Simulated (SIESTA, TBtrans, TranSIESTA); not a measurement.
# Transport through 1 layer of Au in Mo(100), on the host's in-plane sites, first of a series

How does the conductance change along a series of junctions, the first being 1 layer of Au in Mo(100), on the host's in-plane sites? The current runs along the third cell vector; the first and last atoms are layers of the leads.

Calculated with SIESTA 5.4.2, TranSIESTA 5.4.2 and TBtrans 5.4.2; PBEsol, numerical atomic orbitals (SZP), PseudoDojo norm-conserving files converted to PSML; Green functions with half-infinite leads, in the first sound run; inputs show where later runs differ.

Report form: the programs' logs are mostly left out.

## 1. The structure

The cell holds 14 atoms: 13 Mo and 1 Au. Its edges and angles: a = 3.160 Å, b = 3.160 Å, c = 22.355 Å, α = 90.0°, β = 90.0°, γ = 90.0°. Regions: left electrode layer, 4 atoms (4 Mo); scattering region, 6 atoms (5 Mo and 1 Au); right electrode layer, 4 atoms (4 Mo). The structure's axis is c.

As a file:

```xyz
14
Lattice="3.1600 0.0000 0.0000 0.0000 3.1600 0.0000 0.0000 0.0000 22.3554" Properties=species:S:1:pos:R:3 pbc="T T T"
Mo    0.0000    0.0000    0.7900
Mo    1.5800    1.5800    2.3700
Mo    0.0000    0.0000    3.9500
Mo    1.5800    1.5800    5.5300
Mo    0.0000    0.0000    7.1100
Mo    1.5800    1.5800    8.6900
Au    0.0000    0.0000   10.3877
Mo    1.5800    1.5800   12.0854
Mo    0.0000    0.0000   13.6654
Mo    1.5800    1.5800   15.2454
Mo    0.0000    0.0000   16.8254
Mo    1.5800    1.5800   18.4054
Mo    0.0000    0.0000   19.9854
Mo    1.5800    1.5800   21.5654
```

## 2. One principal layer of the lead

The half-infinite leads enter through self-energies, which come from the Hamiltonian of one bulk principal layer. This run also gives the lead's Fermi level, to which the junction is matched.

ELEC.fdf

```
SystemLabel ELEC
NumberOfAtoms 4
NumberOfSpecies 2
%block ChemicalSpeciesLabel
  1 42 Mo
  2 79 Au
%endblock ChemicalSpeciesLabel
LatticeConstant 1.0 Ang
%block LatticeVectors
  3.160000 0.000000 0.000000
  0.000000 3.160000 0.000000
  0.000000 0.000000 6.320000
%endblock LatticeVectors
AtomicCoordinatesFormat Ang
%block AtomicCoordinatesAndAtomicSpecies
  0.000000 0.000000 0.790000 1
  1.580000 1.580000 2.370000 1
  0.000000 0.000000 3.950000 1
  1.580000 1.580000 5.530000 1
%endblock AtomicCoordinatesAndAtomicSpecies
XC.Functional GGA
XC.Authors PBEsol
PAO.BasisSize SZP
PAO.EnergyShift 0.01 Ry
PAO.SplitNorm 0.15
Mesh.Cutoff 300 Ry
ElectronicTemperature 300 K
Spin non-polarized
MaxSCFIterations 200
SCF.MustConverge true
SCF.DM.Tolerance 0.0001
SCF.H.Tolerance 0.001 eV
SCF.Mixer.Method Pulay
SCF.Mixer.Weight 0.05
SCF.Mixer.History 10
WriteMullikenPop 1
%block kgrid.MonkhorstPack
  8 0 0 0.0
  0 8 0 0.0
  0 0 16 0.0
%endblock kgrid.MonkhorstPack
Diag.ParallelOverK true
TS.HS.Save true
TS.DE.Save true
```

Launch:

```sh
$ OMP_NUM_THREADS=1 mpirun -n 4 siesta ELEC.fdf > s0.lead.out
```

It took 5.8 s on 4 MPI ranks of AMD EPYC 9B45 (Zen 5), shared host; peak memory 0.75 GiB.

This step gave:

| Item | Value |
| --- | --- |
| free energy | -7645.2693 eV |
| Fermi energy | -3.480 eV |
| orbitals | 52 |
| largest coupling past the next principal layer | 0 eV |

SIESTA lists orbital radii in bohr. The longest on the lead's atoms, 7.70 bohr, is 4.08 Å, so two such orbitals overlap up to 8.15 Å; the nearest atoms of layers two apart are 8.21 Å apart. The projectors of the pseudopotentials let the Hamiltonian reach a little farther than the overlap.

A principal layer may touch only the next one. The stored Hamiltonian has no element past the next layer.

## 3. The junction at zero bias, 14 atoms, case layers 1

This step: PBEsol, numerical atomic orbitals (SZP), PseudoDojo norm-conserving files converted to PSML; open system by non-equilibrium Green functions (TranSIESTA 5.4.2).

The scattering region is made self-consistent with the leads attached; the density comes from a contour in the complex plane, and the charge is free to flow in or out.

DEV.fdf

```
SystemLabel DEV
NumberOfAtoms 14
NumberOfSpecies 2
%block ChemicalSpeciesLabel
  1 42 Mo
  2 79 Au
%endblock ChemicalSpeciesLabel
LatticeConstant 1.0 Ang
%block LatticeVectors
  3.160000 0.000000 0.000000
  0.000000 3.160000 0.000000
  0.000000 0.000000 22.355407
%endblock LatticeVectors
AtomicCoordinatesFormat Ang
%block AtomicCoordinatesAndAtomicSpecies
  0.000000 0.000000 0.790000 1
  1.580000 1.580000 2.370000 1
  0.000000 0.000000 3.950000 1
  1.580000 1.580000 5.530000 1
  0.000000 0.000000 7.110000 1
  1.580000 1.580000 8.690000 1
  0.000000 0.000000 10.387704 2
  1.580000 1.580000 12.085407 1
  0.000000 0.000000 13.665407 1
  1.580000 1.580000 15.245407 1
  0.000000 0.000000 16.825407 1
  1.580000 1.580000 18.405407 1
  0.000000 0.000000 19.985407 1
  1.580000 1.580000 21.565407 1
%endblock AtomicCoordinatesAndAtomicSpecies
XC.Functional GGA
XC.Authors PBEsol
PAO.BasisSize SZP
PAO.EnergyShift 0.01 Ry
PAO.SplitNorm 0.15
Mesh.Cutoff 300 Ry
ElectronicTemperature 300 K
Spin non-polarized
MaxSCFIterations 200
SCF.MustConverge true
SCF.DM.Tolerance 0.002
SCF.H.Tolerance 0.03 eV
TS.SCF.DM.Tolerance 0.0001
TS.SCF.H.Tolerance 2.205e-04 Ry
SCF.Mixer.Method Pulay
SCF.Mixer.Weight 0.05
SCF.Mixer.History 10
WriteMullikenPop 1
%block kgrid.MonkhorstPack
  8 0 0 0.0
  0 8 0 0.0
  0 0 3 0.0
%endblock kgrid.MonkhorstPack
%block TS.Elecs
  Left
  Right
%endblock TS.Elecs
%block TS.Elec.Left
  HS ELEC.TSHS
  DM-init bulk
  chemical-potential Left
  semi-inf-direction -A3
  electrode-position 1
  bulk true
  Eta 0.0001 eV
  Out-of-core true
  tbt.Out-of-core false
%endblock TS.Elec.Left
%block TS.Elec.Right
  HS ELEC.TSHS
  DM-init bulk
  chemical-potential Right
  semi-inf-direction +A3
  electrode-position end -1
  bulk true
  Eta 0.0001 eV
  Out-of-core true
  tbt.Out-of-core false
%endblock TS.Elec.Right
%block TS.ChemPots
  Left
  Right
%endblock TS.ChemPots
%block TS.ChemPot.Left
  mu V/2
  contour.eq
    begin
      C-Left
      T-Left
    end
%endblock TS.ChemPot.Left
%block TS.Contour.C-Left
  part circle
  from -130.0 eV + V/2 to -10 kT + V/2
  points 40
  method g-legendre
%endblock TS.Contour.C-Left
%block TS.Contour.T-Left
  part tail
  from prev to inf
  points 10
  method g-fermi
%endblock TS.Contour.T-Left
%block TS.ChemPot.Right
  mu -V/2
  contour.eq
    begin
      C-Right
      T-Right
    end
%endblock TS.ChemPot.Right
%block TS.Contour.C-Right
  part circle
  from -130.0 eV - V/2 to -10 kT - V/2
  points 40
  method g-legendre
%endblock TS.Contour.C-Right
%block TS.Contour.T-Right
  part tail
  from prev to inf
  points 10
  method g-fermi
%endblock TS.Contour.T-Right
TS.Elecs.Neglect.Principal true
TS.Contours.Eq.Pole 2.5 eV
%block TS.Contours.nEq
  neq
%endblock TS.Contours.nEq
%block TS.Contour.nEq.neq
  part line
  from -|V|/2 - 5 kT to |V|/2 + 5 kT
  delta 0.02 eV
  method mid-rule
%endblock TS.Contour.nEq.neq
Diag.ParallelOverK true
SaveElectrostaticPotential true
DM.UseSaveDM true
SolutionMethod transiesta
TS.Voltage 0 eV
TS.SCF.dQ.Converge false
TS.Contours.nEq.Eta 0.005 eV
```

Launch:

```sh
$ OMP_NUM_THREADS=1 mpirun -n 4 siesta DEV.fdf > s0.scf0.out
```

Elapsed: 45 s, on 4 MPI ranks; peak memory 0.95 GiB.

Numbers from this step:

| Item | Value |
| --- | --- |
| orbitals | 182 |
| excess charge of the open region | 9.00e-4 e |

The open region is not held to a fixed charge; it ends 9.0e-4 electron over neutrality, which is small. The largest force on an atom between the electrode layers and over 3 Å from them is 1.1 eV/Å, so this geometry lies well off its minimum at this level.

## 4. Transmission at zero bias, 14 atoms, case layers 1

This step: PBEsol, numerical atomic orbitals (SZP), PseudoDojo norm-conserving files converted to PSML; open system by non-equilibrium Green functions (TBtrans 5.4.2).

T(E) comes from the Green function of the saved Hamiltonian with both leads attached, energy by energy.

TBT.fdf

```
TS.Voltage 0 eV
%block TBT.k
  16 0 0 0.0
  0 16 0 0.0
  0 0 1 0.0
%endblock TBT.k
%block TBT.Contour.line
  from -1.02 eV to 1.02 eV
  delta 0.04 eV
  method mid-rule
%endblock TBT.Contour.line
TBT.T.Bulk true
TBT.DOS.Gf true
TBT.T.Eig 0
TBT.Elecs.Eta 0.0001 eV
%include DEV.fdf
```

Launch:

```sh
$ OMP_NUM_THREADS=1 mpirun -n 4 tbtrans TBT.fdf > s0.tbt0.out
```

Elapsed: 15 s, on 4 MPI ranks; peak memory 0.19 GiB.

Numbers from this step:

```
transmission at the Fermi level : 0.6533
open channels of the lead       : 1.679
conductance                     : 0.6364 G₀
conductance per area            : 4.94e14 S/m²
```

One spin. The transmission by energy, zero at the Fermi level:

```csv
energy (eV),transmission
-1.000,0.932
-0.920,0.885
-0.800,0.858
-0.720,0.785
-0.600,0.617
-0.560,0.637
-0.520,0.626
-0.440,0.582
-0.320,0.582
-0.240,0.523
-0.160,0.565
-0.040,0.618
0.000,0.653
0.040,0.648
0.160,0.590
0.240,0.587
0.320,0.632
0.440,0.590
0.520,0.583
0.600,0.596
0.720,0.584
0.800,0.619
0.920,0.723
1.000,0.642
```

At the mean Fermi level; k in fractions of b1, b2. Transmission by k, the first 40 of 130 rows:

```csv
k1,k2,weight,t
-0.4375,0,0.007812,1.593
-0.375,0,0.007812,1.698
-0.3125,0,0.007812,0.8796
-0.25,0,0.007812,0.354
-0.1875,0,0.007812,0.4167
-0.125,0,0.007812,0.7097
-0.0625,0,0.007812,0.988
0,0,0.003906,1.347
0.5,0,0.003906,1.64
-0.4375,0.0625,0.007812,1.592
-0.375,0.0625,0.007812,1.275
-0.3125,0.0625,0.007812,0.8273
-0.25,0.0625,0.007812,1.034
-0.1875,0.0625,0.007812,0.5139
-0.125,0.0625,0.007812,0.582
-0.0625,0.0625,0.007812,0.9115
0,0.0625,0.007812,0.988
0.0625,0.0625,0.007812,0.9115
0.125,0.0625,0.007812,0.582
0.1875,0.0625,0.007812,0.5139
0.25,0.0625,0.007812,1.034
0.3125,0.0625,0.007812,0.8273
0.375,0.0625,0.007812,1.275
0.4375,0.0625,0.007812,1.592
0.5,0.0625,0.007812,1.655
-0.4375,0.125,0.007812,1.452
-0.375,0.125,0.007812,0.8741
-0.3125,0.125,0.007812,2.08e-6
-0.25,0.125,0.007812,0.6702
-0.1875,0.125,0.007812,0.5766
-0.125,0.125,0.007812,0.4852
-0.0625,0.125,0.007812,0.582
0,0.125,0.007812,0.7097
0.0625,0.125,0.007812,0.582
0.125,0.125,0.007812,0.4852
0.1875,0.125,0.007812,0.5766
0.25,0.125,0.007812,0.6702
0.3125,0.125,0.007812,2.08e-6
0.375,0.125,0.007812,0.8741
0.4375,0.125,0.007812,1.452
```

Mulliken DOS an atom, one spin over height of the atomic layer and energy from the Fermi level.

Ten even steps from '0' (0.10 states/eV) to '9' (0.91 states/eV), each cell a mean:
```
750569
660658
670757
450545
460535
350535
240424
260624
140412
140412
261623
150512
150511
271721
271721
161611
251521
292821
293921
261621
241421
231321
```
Columns: height of the atomic layer (Å) from 7.11 to 15.2; rows upwards: energy from the Fermi level (eV) from -1 to 1.

One spin. Table of open channels of the lead by energy, zero at the Fermi level:

```csv
energy (eV),open channels of the lead
-1.000,1.82
-0.920,1.79
-0.880,1.73
-0.800,1.76
-0.720,1.69
-0.640,1.69
-0.600,1.57
-0.520,1.62
-0.440,1.54
-0.360,1.54
-0.320,1.57
-0.240,1.57
-0.160,1.60
-0.120,1.66
-0.040,1.68
0.000,1.68
0.040,1.73
0.120,1.71
0.160,1.71
0.240,1.88
0.320,2.01
0.360,2.12
0.440,2.35
0.520,2.38
0.600,2.37
0.640,2.43
0.720,2.51
0.800,2.56
0.880,2.88
0.920,2.94
1.000,2.87
```

One spin; device region. Table of density of states, device by energy, zero at the Fermi level; read off at these points:

```csv
energy (eV),"density of states, device (states/eV)"
-1.000,1.87
-0.920,1.87
-0.800,2.28
-0.720,3.24
-0.640,4.49
-0.600,1.97
-0.520,2.03
-0.440,1.98
-0.320,2.85
-0.240,2.01
-0.200,3.35
-0.160,1.72
-0.040,1.69
0.000,2.07
0.040,1.75
0.080,3.60
0.160,1.69
0.240,1.96
0.320,2.94
0.440,2.28
0.520,2.36
0.600,3.02
0.720,2.75
0.800,3.54
0.920,3.40
1.000,3.44
```

The conductance is 0.636 G0. By hand: With G0 = 2e²/h = 77.48 µS, G = 0.636 × 77.48 µS = 49.3 µS, a resistance of 20.3 kΩ a cell. Per area that is a resistance of 0.00203 Ω µm², or 1.26 fΩ m² once the contact resistance of the lead's 1.691 channels (thermal mean) is taken off.

## 5. The junction at zero bias, 14 atoms, case layers 2

This step: PBEsol, numerical atomic orbitals (SZP), PseudoDojo norm-conserving files converted to PSML; open system by non-equilibrium Green functions (TranSIESTA 5.4.2).

System of this step: 2 layers of Au in Mo(100), on the host's in-plane sites. The cell holds 14 atoms: 12 Mo and 2 Au. Its edges and angles: a = 3.160 Å, b = 3.160 Å, c = 22.591 Å, α = 90.0°, β = 90.0°, γ = 90.0°. Regions: left electrode layer, 4 atoms (4 Mo); scattering region, 6 atoms (4 Mo and 2 Au); right electrode layer, 4 atoms (4 Mo). The structure's axis is c.

Changed here: layers 2.

DEV.fdf: that of step 3 with these lines changed.

```diff
@@ -11,3 +11,3 @@
   0.000000 3.160000 0.000000
-  0.000000 0.000000 22.355407
+  0.000000 0.000000 22.590814
 %endblock LatticeVectors
@@ -22,9 +22,9 @@
   0.000000 0.000000 10.387704 2
-  1.580000 1.580000 12.085407 1
-  0.000000 0.000000 13.665407 1
-  1.580000 1.580000 15.245407 1
-  0.000000 0.000000 16.825407 1
-  1.580000 1.580000 18.405407 1
-  0.000000 0.000000 19.985407 1
-  1.580000 1.580000 21.565407 1
+  1.580000 1.580000 12.203111 2
+  0.000000 0.000000 13.900814 1
+  1.580000 1.580000 15.480814 1
+  0.000000 0.000000 17.060814 1
+  1.580000 1.580000 18.640814 1
+  0.000000 0.000000 20.220814 1
+  1.580000 1.580000 21.800814 1
 %endblock AtomicCoordinatesAndAtomicSpecies
@@ -51,3 +51,3 @@
   0 8 0 0.0
-  0 0 3 0.0
+  0 0 2 0.0
 %endblock kgrid.MonkhorstPack
```

Launch:

```sh
$ OMP_NUM_THREADS=1 mpirun -n 4 siesta DEV.fdf > s1.scf0.out
```

It took 40 s on 4 MPI ranks; peak memory 0.93 GiB.

The open region is not held to a fixed charge; it ends 5.6e-4 electron under neutrality, which is small.

## 6. Transmission at zero bias, 14 atoms, case layers 2

This step: PBEsol, numerical atomic orbitals (SZP), PseudoDojo norm-conserving files converted to PSML; open system by non-equilibrium Green functions (TBtrans 5.4.2).

TBT.fdf is that of step 4.

Launch:

```sh
$ OMP_NUM_THREADS=1 mpirun -n 4 tbtrans TBT.fdf > s1.tbt0.out
```

Run time: 15 s. Hardware: 4 MPI ranks; peak memory 0.19 GiB.

One spin. Transmission against energy, zero at the Fermi level:

```csv
energy (eV),transmission
-1.000,0.661
-0.920,0.630
-0.880,0.634
-0.800,0.606
-0.720,0.607
-0.640,0.512
-0.600,0.494
-0.520,0.485
-0.440,0.437
-0.400,0.488
-0.360,0.477
-0.320,0.456
-0.240,0.471
-0.160,0.449
-0.120,0.492
-0.040,0.456
0.000,0.459
0.040,0.464
0.120,0.476
0.160,0.437
0.240,0.425
0.320,0.432
0.360,0.502
0.440,0.573
0.480,0.598
0.520,0.582
0.600,0.538
0.640,0.541
0.720,0.546
0.800,0.535
0.880,0.489
0.920,0.469
1.000,0.374
```

The conductance is 0.462 G0, 27 % under that of the case layers 1. Per area that is a resistance of 0.00279 Ω µm², or 2.03 fΩ m² once the contact resistance of the lead's 1.691 channels (thermal mean) is taken off.

## 7. Self-consistent junction, 0 V, 16 atoms, case layers 3

This step: PBEsol, numerical atomic orbitals (SZP), PseudoDojo norm-conserving files converted to PSML; open system by non-equilibrium Green functions (TranSIESTA 5.4.2).

System of this step: 3 layers of Au in Mo(100), on the host's in-plane sites. The cell holds 16 atoms: 13 Mo and 3 Au. Cell: a = 3.160 Å, b = 3.160 Å, c = 25.986 Å, α = 90.0°, β = 90.0°, γ = 90.0°. Regions: left electrode layer, 4 atoms (4 Mo); scattering region, 8 atoms (5 Mo and 3 Au); right electrode layer, 4 atoms (4 Mo). The structure's axis is c.

Changed here: layers 3.

DEV.fdf: that of step 5 with these lines changed.

```diff
@@ -1,3 +1,3 @@
 SystemLabel DEV
-NumberOfAtoms 14
+NumberOfAtoms 16
 NumberOfSpecies 2
@@ -11,3 +11,3 @@
   0.000000 3.160000 0.000000
-  0.000000 0.000000 22.590814
+  0.000000 0.000000 25.986221
 %endblock LatticeVectors
@@ -23,8 +23,10 @@
   1.580000 1.580000 12.203111 2
-  0.000000 0.000000 13.900814 1
-  1.580000 1.580000 15.480814 1
-  0.000000 0.000000 17.060814 1
-  1.580000 1.580000 18.640814 1
-  0.000000 0.000000 20.220814 1
-  1.580000 1.580000 21.800814 1
+  0.000000 0.000000 14.018518 2
+  1.580000 1.580000 15.716221 1
+  0.000000 0.000000 17.296221 1
+  1.580000 1.580000 18.876221 1
+  0.000000 0.000000 20.456221 1
+  1.580000 1.580000 22.036221 1
+  0.000000 0.000000 23.616221 1
+  1.580000 1.580000 25.196221 1
 %endblock AtomicCoordinatesAndAtomicSpecies
```

Launch:

```sh
$ OMP_NUM_THREADS=1 mpirun -n 4 siesta DEV.fdf > s2.scf0.out
```

Run time: 69 s. Hardware: 4 MPI ranks; peak memory 0.98 GiB.

The open region is not held to a fixed charge; it ends 5.1e-4 electron under neutrality, which is small.

## 8. T(E) at 0 V, 16 atoms, case layers 3

This step: PBEsol, numerical atomic orbitals (SZP), PseudoDojo norm-conserving files converted to PSML; open system by non-equilibrium Green functions (TBtrans 5.4.2).

TBT.fdf is that of step 6.

Launch:

```sh
$ OMP_NUM_THREADS=1 mpirun -n 4 tbtrans TBT.fdf > s2.tbt0.out
```

Elapsed: 15 s, on 4 MPI ranks; peak memory 0.19 GiB.

One spin. Transmission against energy, zero at the Fermi level:

```csv
energy (eV),transmission
-1.000,0.517
-0.920,0.491
-0.880,0.512
-0.800,0.513
-0.720,0.486
-0.640,0.447
-0.600,0.427
-0.520,0.407
-0.440,0.374
-0.400,0.401
-0.360,0.384
-0.320,0.356
-0.240,0.350
-0.160,0.314
-0.120,0.321
-0.040,0.346
0.000,0.349
0.040,0.385
0.120,0.359
0.160,0.344
0.240,0.338
0.320,0.346
0.360,0.403
0.440,0.466
0.480,0.473
0.520,0.436
0.600,0.373
0.640,0.345
0.720,0.346
0.800,0.300
0.880,0.327
0.920,0.310
1.000,0.282
```

The conductance is 0.358 G0, 0.56 times that of the case layers 1. Per area that is a resistance of 0.00360 Ω µm², or 2.84 fΩ m² once the contact resistance of the lead's 1.691 channels (thermal mean) is taken off.

## 9. Self-consistent junction, 0 V, 16 atoms, case layers 4

This step: PBEsol, numerical atomic orbitals (SZP), PseudoDojo norm-conserving files converted to PSML; open system by non-equilibrium Green functions (TranSIESTA 5.4.2).

System of this step: 4 layers of Au in Mo(100), on the host's in-plane sites. The cell holds 16 atoms: 12 Mo and 4 Au. Its edges and angles: a = 3.160 Å, b = 3.160 Å, c = 26.222 Å, α = 90.0°, β = 90.0°, γ = 90.0°. Regions: left electrode layer, 4 atoms (4 Mo); scattering region, 8 atoms (4 Mo and 4 Au); right electrode layer, 4 atoms (4 Mo). The structure's axis is c.

Changed here: layers 4.

DEV.fdf: that of step 7 with these lines changed.

```diff
@@ -11,3 +11,3 @@
   0.000000 3.160000 0.000000
-  0.000000 0.000000 25.986221
+  0.000000 0.000000 26.221628
 %endblock LatticeVectors
@@ -24,9 +24,9 @@
   0.000000 0.000000 14.018518 2
-  1.580000 1.580000 15.716221 1
-  0.000000 0.000000 17.296221 1
-  1.580000 1.580000 18.876221 1
-  0.000000 0.000000 20.456221 1
-  1.580000 1.580000 22.036221 1
-  0.000000 0.000000 23.616221 1
-  1.580000 1.580000 25.196221 1
+  1.580000 1.580000 15.833925 2
+  0.000000 0.000000 17.531628 1
+  1.580000 1.580000 19.111628 1
+  0.000000 0.000000 20.691628 1
+  1.580000 1.580000 22.271628 1
+  0.000000 0.000000 23.851628 1
+  1.580000 1.580000 25.431628 1
 %endblock AtomicCoordinatesAndAtomicSpecies
```

Launch:

```sh
$ OMP_NUM_THREADS=1 mpirun -n 4 siesta DEV.fdf > s3.scf0.out
```

It took 51 s on 4 MPI ranks; peak memory 0.97 GiB.

The open region is not held to a fixed charge; it ends 2.0e-4 electron under neutrality, which is small.

## 10. T(E) at 0 V, 16 atoms, case layers 4

This step: PBEsol, numerical atomic orbitals (SZP), PseudoDojo norm-conserving files converted to PSML; open system by non-equilibrium Green functions (TBtrans 5.4.2).

TBT.fdf is that of step 8.

Launch:

```sh
$ OMP_NUM_THREADS=1 mpirun -n 4 tbtrans TBT.fdf > s3.tbt0.out
```

The job ended after 15 s (4 MPI ranks; peak memory 0.19 GiB).

One spin. Table of transmission by energy, zero at the Fermi level:

```csv
energy (eV),transmission
-1.000,0.461
-0.960,0.473
-0.920,0.426
-0.880,0.422
-0.800,0.421
-0.720,0.441
-0.640,0.435
-0.600,0.474
-0.520,0.452
-0.440,0.376
-0.360,0.386
-0.320,0.385
-0.280,0.408
-0.240,0.403
-0.160,0.374
-0.120,0.339
-0.040,0.319
0.000,0.323
0.040,0.341
0.120,0.347
0.160,0.359
0.200,0.383
0.240,0.364
0.320,0.352
0.360,0.345
0.440,0.386
0.520,0.389
0.600,0.456
0.640,0.431
0.720,0.397
0.800,0.304
0.880,0.294
0.920,0.276
1.000,0.210
```

The conductance is 0.328 G0, 0.52 times that of the case layers 1. Per area that is a resistance of 0.00393 Ω µm², or 3.17 fΩ m² once the contact resistance of the lead's 1.691 channels (thermal mean) is taken off.

[end of part 1 of 2]

[Logs are printed without paths, hosts, clocks, repeated set-up lines and the standing remarks that a program may print on its own settings, such as how far it seeks lower states.]

[Hosts, paths, dates, database ids (printed as entryN), source tags and the programs' standing remarks are cut or masked in the printed files.]
